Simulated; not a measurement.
# cyclohexane-1,4-diyl with amine ends, between Cu (111) faces with adatoms

Aim: how well does this molecule conduct, and through which levels?

Main program and level: unnamed code; DFT PBE, plane waves, PAW; relaxation of a junction, electrodes held but for their tips, in the first sound run; inputs show where later runs differ.

Report form: the programs' logs are mostly left out.

## Step 1: The starting structure

The cell holds 69 atoms: 47 Cu, 2 N, 6 C and 14 H. Its edges and angles: a = 7.700 Å, b = 7.700 Å, c = 20.762 Å, α = 90.0°, β = 90.0°, γ = 60.0°. Electrodes: Cu (111) 3x3 face with an adatom; the apex atoms were set 8.481 Å apart; the free molecule is NC1CCC(N)CC1. Regions: lower lead, 28 atoms (28 Cu); bridge, 22 atoms (2 N, 6 C and 14 H); upper lead, 19 atoms (19 Cu). The structure is stacked along c, and the current runs across the ab planes.

## Step 2: Relaxation of the scattering region

The bridge and the electrodes' tips relax, while 45 atoms stay at the lead's spacing, so that the ends still repeat as a lead.

input.yaml

```yaml
crystal:
  lattice:
    - [7.7003928471, 0.0, 0.0]
    - [3.8501964236, 6.6687358247, 0.0]
    - [0.0, 0.0, 20.7624882308]
  atoms:
    - { symbol: Cu, position: [0.833333333, 0.833333333, 0.0] }
    - { symbol: Cu, position: [0.833333333, 0.166666667, 0.0] }
    - { symbol: Cu, position: [0.833333333, 0.5, 0.0] }
    - { symbol: Cu, position: [0.166666667, 0.833333333, 0.0] }
    - { symbol: Cu, position: [0.166666667, 0.166666667, 0.0] }
    - { symbol: Cu, position: [0.166666667, 0.5, 0.0] }
    - { symbol: Cu, position: [0.5, 0.833333333, 0.0] }
    - { symbol: Cu, position: [0.5, 0.166666667, 0.0] }
    - { symbol: Cu, position: [0.5, 0.5, 0.0] }
    - { symbol: Cu, position: [0.944444444, 0.944444444, 0.100940767] }
    - { symbol: Cu, position: [0.944444444, 0.277777778, 0.100940767] }
    - { symbol: Cu, position: [0.944444444, 0.611111111, 0.100940767] }
    - { symbol: Cu, position: [0.277777778, 0.944444444, 0.100940767] }
    - { symbol: Cu, position: [0.277777778, 0.277777778, 0.100940767] }
    - { symbol: Cu, position: [0.277777778, 0.611111111, 0.100940767] }
    - { symbol: Cu, position: [0.611111111, 0.944444444, 0.100940767] }
    - { symbol: Cu, position: [0.611111111, 0.277777778, 0.100940767] }
    - { symbol: Cu, position: [0.611111111, 0.611111111, 0.100940767] }
    - { symbol: Cu, position: [0.055555556, 0.055555556, 0.201881533] }
    - { symbol: Cu, position: [0.055555556, 0.388888889, 0.201881533] }
    - { symbol: Cu, position: [0.055555556, 0.722222222, 0.201881533] }
    - { symbol: Cu, position: [0.388888889, 0.055555556, 0.201881533] }
    - { symbol: Cu, position: [0.388888889, 0.388888889, 0.201881533] }
    - { symbol: Cu, position: [0.388888889, 0.722222222, 0.201881533] }
    - { symbol: Cu, position: [0.722222222, 0.055555556, 0.201881533] }
    - { symbol: Cu, position: [0.722222222, 0.388888889, 0.201881533] }
    - { symbol: Cu, position: [0.722222222, 0.722222222, 0.201881533] }
    - { symbol: Cu, position: [0.5, 0.5, 0.295756446] }
    - { symbol: "N", position: [0.308374465, 0.550825147, 0.37869025] }
    - { symbol: C, position: [0.436687717, 0.471480521, 0.435479572] }
    - { symbol: C, position: [0.310798009, 0.495362096, 0.495536663] }
    - { symbol: C, position: [0.441392455, 0.422323799, 0.555994028] }
    - { symbol: C, position: [0.563311422, 0.528518081, 0.564520198] }
    - { symbol: C, position: [0.689200943, 0.50463657, 0.504463066] }
    - { symbol: C, position: [0.558606154, 0.577675304, 0.444005804] }
    - { symbol: "N", position: [0.691624975, 0.449173005, 0.621309458] }
    - { symbol: H, position: [0.208109828, 0.69952239, 0.384897906] }
    - { symbol: H, position: [0.22486839, 0.482478595, 0.373651031] }
    - { symbol: H, position: [0.540763079, 0.311315739, 0.427329161] }
    - { symbol: H, position: [0.231965122, 0.41071524, 0.48978779] }
    - { symbol: H, position: [0.195381787, 0.653259653, 0.502019151] }
    - { symbol: H, position: [0.345357353, 0.448814059, 0.598144037] }
    - { symbol: H, position: [0.541964383, 0.259495534, 0.552554132] }
    - { symbol: H, position: [0.459236355, 0.688682906, 0.572670673] }
    - { symbol: H, position: [0.768034089, 0.589283183, 0.510211946] }
    - { symbol: H, position: [0.804616826, 0.346738989, 0.497980495] }
    - { symbol: H, position: [0.458033919, 0.740503463, 0.447445862] }
    - { symbol: H, position: [0.65464094, 0.551185632, 0.401855766] }
    - { symbol: H, position: [0.775132256, 0.517518447, 0.626348311] }
    - { symbol: H, position: [0.791888757, 0.300475642, 0.615101776] }
    - { symbol: Cu, position: [0.5, 0.5, 0.704243554] }
    - { symbol: Cu, position: [0.277777778, 0.277777778, 0.798118467] }
    - { symbol: Cu, position: [0.277777778, 0.611111111, 0.798118467] }
    - { symbol: Cu, position: [0.277777778, 0.944444444, 0.798118467] }
    - { symbol: Cu, position: [0.611111111, 0.277777778, 0.798118467] }
    - { symbol: Cu, position: [0.611111111, 0.611111111, 0.798118467] }
    - { symbol: Cu, position: [0.611111111, 0.944444444, 0.798118467] }
    - { symbol: Cu, position: [0.944444444, 0.277777778, 0.798118467] }
    - { symbol: Cu, position: [0.944444444, 0.611111111, 0.798118467] }
    - { symbol: Cu, position: [0.944444444, 0.944444444, 0.798118467] }
    - { symbol: Cu, position: [0.388888889, 0.388888889, 0.899059233] }
    - { symbol: Cu, position: [0.388888889, 0.722222222, 0.899059233] }
    - { symbol: Cu, position: [0.388888889, 0.055555556, 0.899059233] }
    - { symbol: Cu, position: [0.722222222, 0.388888889, 0.899059233] }
    - { symbol: Cu, position: [0.722222222, 0.722222222, 0.899059233] }
    - { symbol: Cu, position: [0.722222222, 0.055555556, 0.899059233] }
    - { symbol: Cu, position: [0.055555556, 0.388888889, 0.899059233] }
    - { symbol: Cu, position: [0.055555556, 0.722222222, 0.899059233] }
    - { symbol: Cu, position: [0.055555556, 0.055555556, 0.899059233] }
kpoints:
  mp_grid: { grid: [2, 2, 1] }
scf:
  occupations: { method: fermi_dirac, width: 0.1 }
hamiltonian:
  xc: pbe
relax:
  constraints:
    - { sites: [0, 1, 2, 3, 4, 5, 6, 7, 8, 9, 10, 11, 12, 13, 14, 15, 16, 17, 18, 19, 20, 21, 22, 23, 24, 25, 26, 51, 52, 53, 54, 55, 56, 57, 58, 59, 60, 61, 62, 63, 64, 65, 66, 67, 68] }
  f_tol: 0.05
  max_steps: 35
```

Command:

```
> dft run input.yaml --threads 4 --pin off --max-ram 16384MiB --backend cpu --events-out ev --progress --plain --runs-dir out
```

It took 3.6 min on 4 threads of Arm Neoverse V2, shared host; peak memory 8.8 GiB; 14 min of CPU time.

This run has no spin polarisation although its electron count is odd.

Step by step:

| step | energy less that of the first step (eV) | largest force component (eV/Å) |
| --- | --- | --- |
| 1 | 0.0000 | 0.7153 |
| 2 | -0.2225 | 0.3281 |
| 3 | -0.2949 | 0.0909 |
| 4 | -0.3012 | 0.0273 |

The run keeps the 2 symmetry operations that it works with, so distortions that break them were not tested.

The atoms that moved most (Å):

| atom | dx | dy | dz | length |
| --- | --- | --- | --- | --- |
| H49 | -0.189 | 0.101 | 0.231 | 0.315 |
| H38 | 0.189 | -0.101 | -0.231 | 0.315 |
| H37 | 0.144 | -0.072 | -0.207 | 0.263 |
| H50 | -0.144 | 0.072 | 0.207 | 0.263 |
| N29 | 0.167 | -0.081 | -0.119 | 0.220 |
| N36 | -0.167 | 0.081 | 0.119 | 0.220 |
| H41 | 0.032 | 0.041 | -0.117 | 0.128 |
| H46 | -0.032 | -0.041 | 0.117 | 0.128 |

This step gave:

```yaml
energy_at_zero_smearing: -313872.3020 eV
```

The largest force component on a free atom ends at 0.027 eV/Å, under the limit of 0.05. The apex atoms end 8.60 Å apart, and their nearest bridge atoms lie at 2.01 Å (Cu–N) and 2.01 Å (Cu–N).

## Step 3: Transmission between the leads

This step: DFT PBE, plane waves, PAW; transmission of a junction between electrodes.

The cell is now read as a scatterer between two semi-infinite leads, named by two sites one period apart. The scattering states in its self-consistent potential are matched to the leads' states at each energy. A mesh across the current samples the surface zone of the faces.

Changes to input.yaml since step 2:

```diff
@@ -33,26 +33,26 @@
     - { symbol: Cu, position: [0.722222222, 0.722222222, 0.201881533] }
-    - { symbol: Cu, position: [0.5, 0.5, 0.295756446] }
-    - { symbol: "N", position: [0.308374465, 0.550825147, 0.37869025] }
-    - { symbol: C, position: [0.436687717, 0.471480521, 0.435479572] }
-    - { symbol: C, position: [0.310798009, 0.495362096, 0.495536663] }
-    - { symbol: C, position: [0.441392455, 0.422323799, 0.555994028] }
-    - { symbol: C, position: [0.563311422, 0.528518081, 0.564520198] }
-    - { symbol: C, position: [0.689200943, 0.50463657, 0.504463066] }
-    - { symbol: C, position: [0.558606154, 0.577675304, 0.444005804] }
-    - { symbol: "N", position: [0.691624975, 0.449173005, 0.621309458] }
-    - { symbol: H, position: [0.208109828, 0.69952239, 0.384897906] }
-    - { symbol: H, position: [0.22486839, 0.482478595, 0.373651031] }
-    - { symbol: H, position: [0.540763079, 0.311315739, 0.427329161] }
-    - { symbol: H, position: [0.231965122, 0.41071524, 0.48978779] }
-    - { symbol: H, position: [0.195381787, 0.653259653, 0.502019151] }
-    - { symbol: H, position: [0.345357353, 0.448814059, 0.598144037] }
-    - { symbol: H, position: [0.541964383, 0.259495534, 0.552554132] }
-    - { symbol: H, position: [0.459236355, 0.688682906, 0.572670673] }
-    - { symbol: H, position: [0.768034089, 0.589283183, 0.510211946] }
-    - { symbol: H, position: [0.804616826, 0.346738989, 0.497980495] }
-    - { symbol: H, position: [0.458033919, 0.740503463, 0.447445862] }
-    - { symbol: H, position: [0.65464094, 0.551185632, 0.401855766] }
-    - { symbol: H, position: [0.775132256, 0.517518447, 0.626348311] }
-    - { symbol: H, position: [0.791888757, 0.300475642, 0.615101776] }
-    - { symbol: Cu, position: [0.5, 0.5, 0.704243554] }
+    - { symbol: Cu, position: [0.4989603816, 0.4990205723, 0.2928288442] }
+    - { symbol: "N", position: [0.3361110195, 0.538661352, 0.372961304] }
+    - { symbol: C, position: [0.4456943496, 0.4686483906, 0.434616404] }
+    - { symbol: C, position: [0.3096382091, 0.4986491639, 0.4924167164] }
+    - { symbol: C, position: [0.4311882216, 0.4276694788, 0.5547653326] }
+    - { symbol: C, position: [0.5543056504, 0.5313516094, 0.565383596] }
+    - { symbol: C, position: [0.6903617909, 0.5013508361, 0.5075832836] }
+    - { symbol: C, position: [0.5688117784, 0.5723305212, 0.4452346674] }
+    - { symbol: "N", position: [0.6638889805, 0.461338648, 0.627038696] }
+    - { symbol: H, position: [0.2322063631, 0.6887935029, 0.3749043808] }
+    - { symbol: H, position: [0.2570326844, 0.467361464, 0.3625263626] }
+    - { symbol: H, position: [0.5503896672, 0.3065533086, 0.428534281] }
+    - { symbol: H, position: [0.2270048227, 0.4179893276, 0.4845897432] }
+    - { symbol: H, position: [0.1964366628, 0.659379669, 0.4963938735] }
+    - { symbol: H, position: [0.3328721823, 0.4552678522, 0.596665955] }
+    - { symbol: H, position: [0.5339812953, 0.2639452367, 0.5527457399] }
+    - { symbol: H, position: [0.4496103328, 0.6934466914, 0.571465719] }
+    - { symbol: H, position: [0.7729951773, 0.5820106724, 0.5154102568] }
+    - { symbol: H, position: [0.8035633372, 0.340620331, 0.5036061265] }
+    - { symbol: H, position: [0.4660187047, 0.7360547633, 0.4472542601] }
+    - { symbol: H, position: [0.6671278177, 0.5447321478, 0.403334045] }
+    - { symbol: H, position: [0.7429673156, 0.532638536, 0.6374736374] }
+    - { symbol: H, position: [0.7677936369, 0.3112064971, 0.6250956192] }
+    - { symbol: Cu, position: [0.5010396184, 0.5009794277, 0.7071711558] }
     - { symbol: Cu, position: [0.277777778, 0.277777778, 0.798118467] }
@@ -76,3 +76,3 @@
 kpoints:
-  mp_grid: { grid: [2, 2, 1] }
+  mp_grid: { grid: [4, 4, 1] }
 scf:
@@ -81,6 +81,12 @@
   xc: pbe
-relax:
-  constraints:
-    - { sites: [0, 1, 2, 3, 4, 5, 6, 7, 8, 9, 10, 11, 12, 13, 14, 15, 16, 17, 18, 19, 20, 21, 22, 23, 24, 25, 26, 51, 52, 53, 54, 55, 56, 57, 58, 59, 60, 61, 62, 63, 64, 65, 66, 67, 68] }
-  f_tol: 0.05
-  max_steps: 35
+output:
+  transmission:
+    leads: [[60, 8]]
+    e_range: [-1.26, 1.26]
+    de: 0.035
+    kmesh: [4, 4]
+  dos: { projected: true, e_range: [-5, 4] }
+  write_potential: true
+  write_density: true
+  volumetric_format: npy
+  elf: true
```

Elapsed: 74 min, on 4 threads; peak memory 13 GiB; 4.7 h of CPU time.

Numbers from this step:

| Quantity | Value |
| --- | --- |
| energy at zero smearing | -313873.9455 eV |
| transmission at the energy nearest the Fermi level, one spin | 0.001437 |
| step of the lead's Hamiltonian | 48.3 meV |
| conductance of the junction | 0.002070 G₀ |
| conductance of the bulk lead, a 3×3 cell, mean over the mesh | 7.316 G₀ |
| channels of the bulk lead, one spin, mean over the mesh | 7.188 |

The transmission, one spin by energy, zero at the Fermi level:

energy (eV), transmission, one spin and a bar:
```
    -1.26     0.0275 ##############################
    -1.19     0.0106 ###########
    -1.08     0.0050 ####
    -1.01     0.0033 ##
    -0.91     0.0023 #
    -0.84     0.0023 #
    -0.73     0.0026 #
    -0.67     0.0017 
    -0.56     0.0016 
    -0.49     0.0017 
    -0.39     0.0019 #
    -0.32     0.0022 #
    -0.21     0.0028 ##
    -0.14     0.0037 ###
    -0.07     0.0082 ########
    -0.04     0.0018 
     0.00     0.0014 
     0.04     0.0015 
     0.14     0.0016 
     0.21     0.0017 
     0.32     0.0020 #
     0.39     0.0021 #
     0.49     0.0025 #
     0.56     0.0026 #
     0.67     0.0031 ##
     0.73     0.0035 ##
     0.84     0.0045 ####
     0.91     0.0035 ##
     1.01     0.0050 ####
     1.08     0.0072 #######
     1.19     0.0121 ############
     1.26     0.0033 ##
```

The open channels of the lead, one spin by energy, zero at the Fermi level:

| energy (eV) | open channels of the lead, one spin |
| --- | --- |
| -1.190 | 4.94 |
| -1.085 | 5.69 |
| -1.015 | 5.69 |
| -0.910 | 5.81 |
| -0.805 | 5.81 |
| -0.700 | 5.81 |
| -0.595 | 5.81 |
| -0.490 | 6.56 |
| -0.385 | 6.56 |
| -0.315 | 6.56 |
| -0.210 | 7.69 |
| -0.105 | 7.69 |
| 0.000 | 7.19 |
| 0.105 | 7.31 |
| 0.210 | 7.31 |
| 0.315 | 7.31 |
| 0.385 | 7.31 |
| 0.490 | 7.31 |
| 0.595 | 7.31 |
| 0.700 | 7.31 |
| 0.805 | 7.31 |
| 0.910 | 7.31 |
| 1.015 | 7.31 |
| 1.085 | 7.31 |
| 1.190 | 7.31 |

Table of planar mean of the electrostatic potential energy, less the Fermi level by z:

z (Å), planar mean of the electrostatic potential energy, less the Fermi level (eV) and a bar from the least value:
```
      0.0      -17.1 
      0.5       -9.3 ############
      1.0        0.1 ##########################
      1.5       -6.7 ################
      2.0      -16.8 
      2.5      -11.9 ########
      3.0       -0.6 #########################
      3.5       -4.1 ####################
      4.0      -15.7 ##
      4.5      -13.9 #####
      5.0       -1.2 ########################
      5.5        2.1 #############################
      6.0        1.7 #############################
      6.5        2.0 #############################
      7.0        2.6 ##############################
      7.5        0.7 ###########################
      8.0        0.5 ###########################
      8.5        0.7 ###########################
      9.0       -1.5 ########################
      9.5       -0.6 #########################
     10.0       -1.0 #########################
     10.5       -2.2 #######################
     11.0       -0.2 ##########################
     11.5       -1.5 ########################
     12.0       -0.4 #########################
     12.5        0.8 ###########################
     13.0        0.2 ##########################
     13.5        1.8 #############################
     14.0        2.5 ##############################
     14.5        1.7 #############################
     15.0        1.9 #############################
     15.5        1.6 #############################
     16.0       -7.1 ###############
     16.5      -16.7 #
     17.0      -11.1 #########
     17.5       -0.4 ##########################
     18.0       -4.9 ###################
     18.5      -16.2 #
     19.0      -13.5 #####
     19.5       -1.4 ########################
     20.0       -2.6 ######################
     20.5      -14.8 ####
```

Projected DOS an atom over height of the atomic layer and energy from the Fermi level. Layers: Cu9 Cu9 Cu9 Cu N H C2 C C C2 H N Cu Cu9 Cu9 (hydrogen named only where alone); broadened by a Gaussian of 0.15 eV, since few k-points sample the long cell.

Ten even steps from '_' (0.00 states/eV) to '@' (7.58 states/eV), each cell a mean:
```
______________________________
______________________________
______________________________
______________________________
______________________________
______________________________
______________________________
______________________________
______..________________..____
::::::--________________--::::
++++++%%________________%%++++
====++@@________________@@++==
======**________________**====
--==++==________________==++==
++==++--________________--++==
======::________________::====
------..________________..----
::::::____________________::::
::--..____________________..--
::::..____________________..::
....________________________..
....________________________..
```
Columns: height of the atomic layer (Å) from 0 to 18.7 (not evenly spaced); rows upwards: energy from the Fermi level (eV) from -4.97 to 1.47.

ELF in the ca plane at fractional y = 0.418, with atoms of Cu and C and H within 0.2 Å of it. It is the smooth field of the valence electrons, not physical close to the nuclei.

Ten even steps from '0' (0.00 × 1e-1) to '9' (9.97 × 1e-1), each cell a mean:
```
11111000000000000000000000001222222212221211
12110000000000012110001100001221111211112212
22211000001000244310012320001111111222222212
11211000034101477630024541001121112211111212
21221100157411589730146652001122222212321221
31221100146422588741266664111222222214742122
21221110023322456653465575111222222213641222
12211110001232223444456784111122222212221211
22122211002453100256434651122122111221112212
22123211113665200367621221222122111222222212
12122113324655323545531011122122111211112212
21221125545556656621674101111232222212321221
31221126644457757844899400111232222214742122
21111037752235656757999600112222222213641122
11110049972015887435899600011222222212221211
12210049982028999411688300001111111221112212
22210026861039999500143000001111111222222112
11110002320039999500000000001221111211112212
21110000000016875200000000011222222212321221
31111000000001110000000000011222222214742222
21111000000000000000000000011222222213641222
```
Columns run along c (16.0 Å, from fractional 0.23 to 1.00 of the cell), rows up along a (7.7 Å). Atoms in or near the plane, at fractional coordinates: C at (0.55, 0.43), H at (0.48, 0.23), Cu at (0.90, 0.39), Cu at (0.90, 0.72), Cu at (0.90, 0.06).

Electrostatic potential energy in the ca plane at fractional y = 0.418, with atoms of Cu and C and H within 0.2 Å of it. With pseudopotentials it is smooth inside the atoms' cores, unlike the true potential.

Ten even steps from '0' (-38 eV) to '9' (12 eV), each cell a mean:
```
58999999999999999999999999999999899984247987
89999999999999999999999999999998889998789973
99999999999999999999999999999998788999899862
89999999999999988899999899999999889997678974
48999999999999865789987689999999999973126887
16999999999999853689872158999999999850004899
17999999999999876788850038999999999850004899
58876799999988988887773268767899899984247987
88732489999888999887788888523788889998789973
99620379998546899876789998312688788999899862
88743589987103888611589998534799889997678974
47877899887204787400289999878999999973126887
16999998888657656500468999999999999850004899
17999998888888535766637999999999999850004899
58999997589998656899878999999999899984247987
89999997689998327999999999999998889998789973
99999998899998438999999999999998788999899862
89999999999999889999999999999999889997678974
48999999999999999999999999999999999973126887
16999999999999999999999999999999999850004899
17999999999999999999999999999999999850004899
```
Columns run along c (16.0 Å, from fractional 0.23 to 1.00 of the cell; values clipped at the 3rd and 97th percentile), rows up along a (7.7 Å). Atoms in or near the plane, at fractional coordinates: C at (0.55, 0.43), H at (0.48, 0.23), Cu at (0.90, 0.39), Cu at (0.90, 0.72), Cu at (0.90, 0.06).

[end of part 1 of 2]

[Logs are printed without paths, hosts, clocks, repeated set-up lines and the standing remarks that a program may print on its own settings, such as how far it seeks lower states.]

[Hosts, paths, dates, database ids (printed as entryN), source tags and the programs' standing remarks are cut or masked in the printed files.]
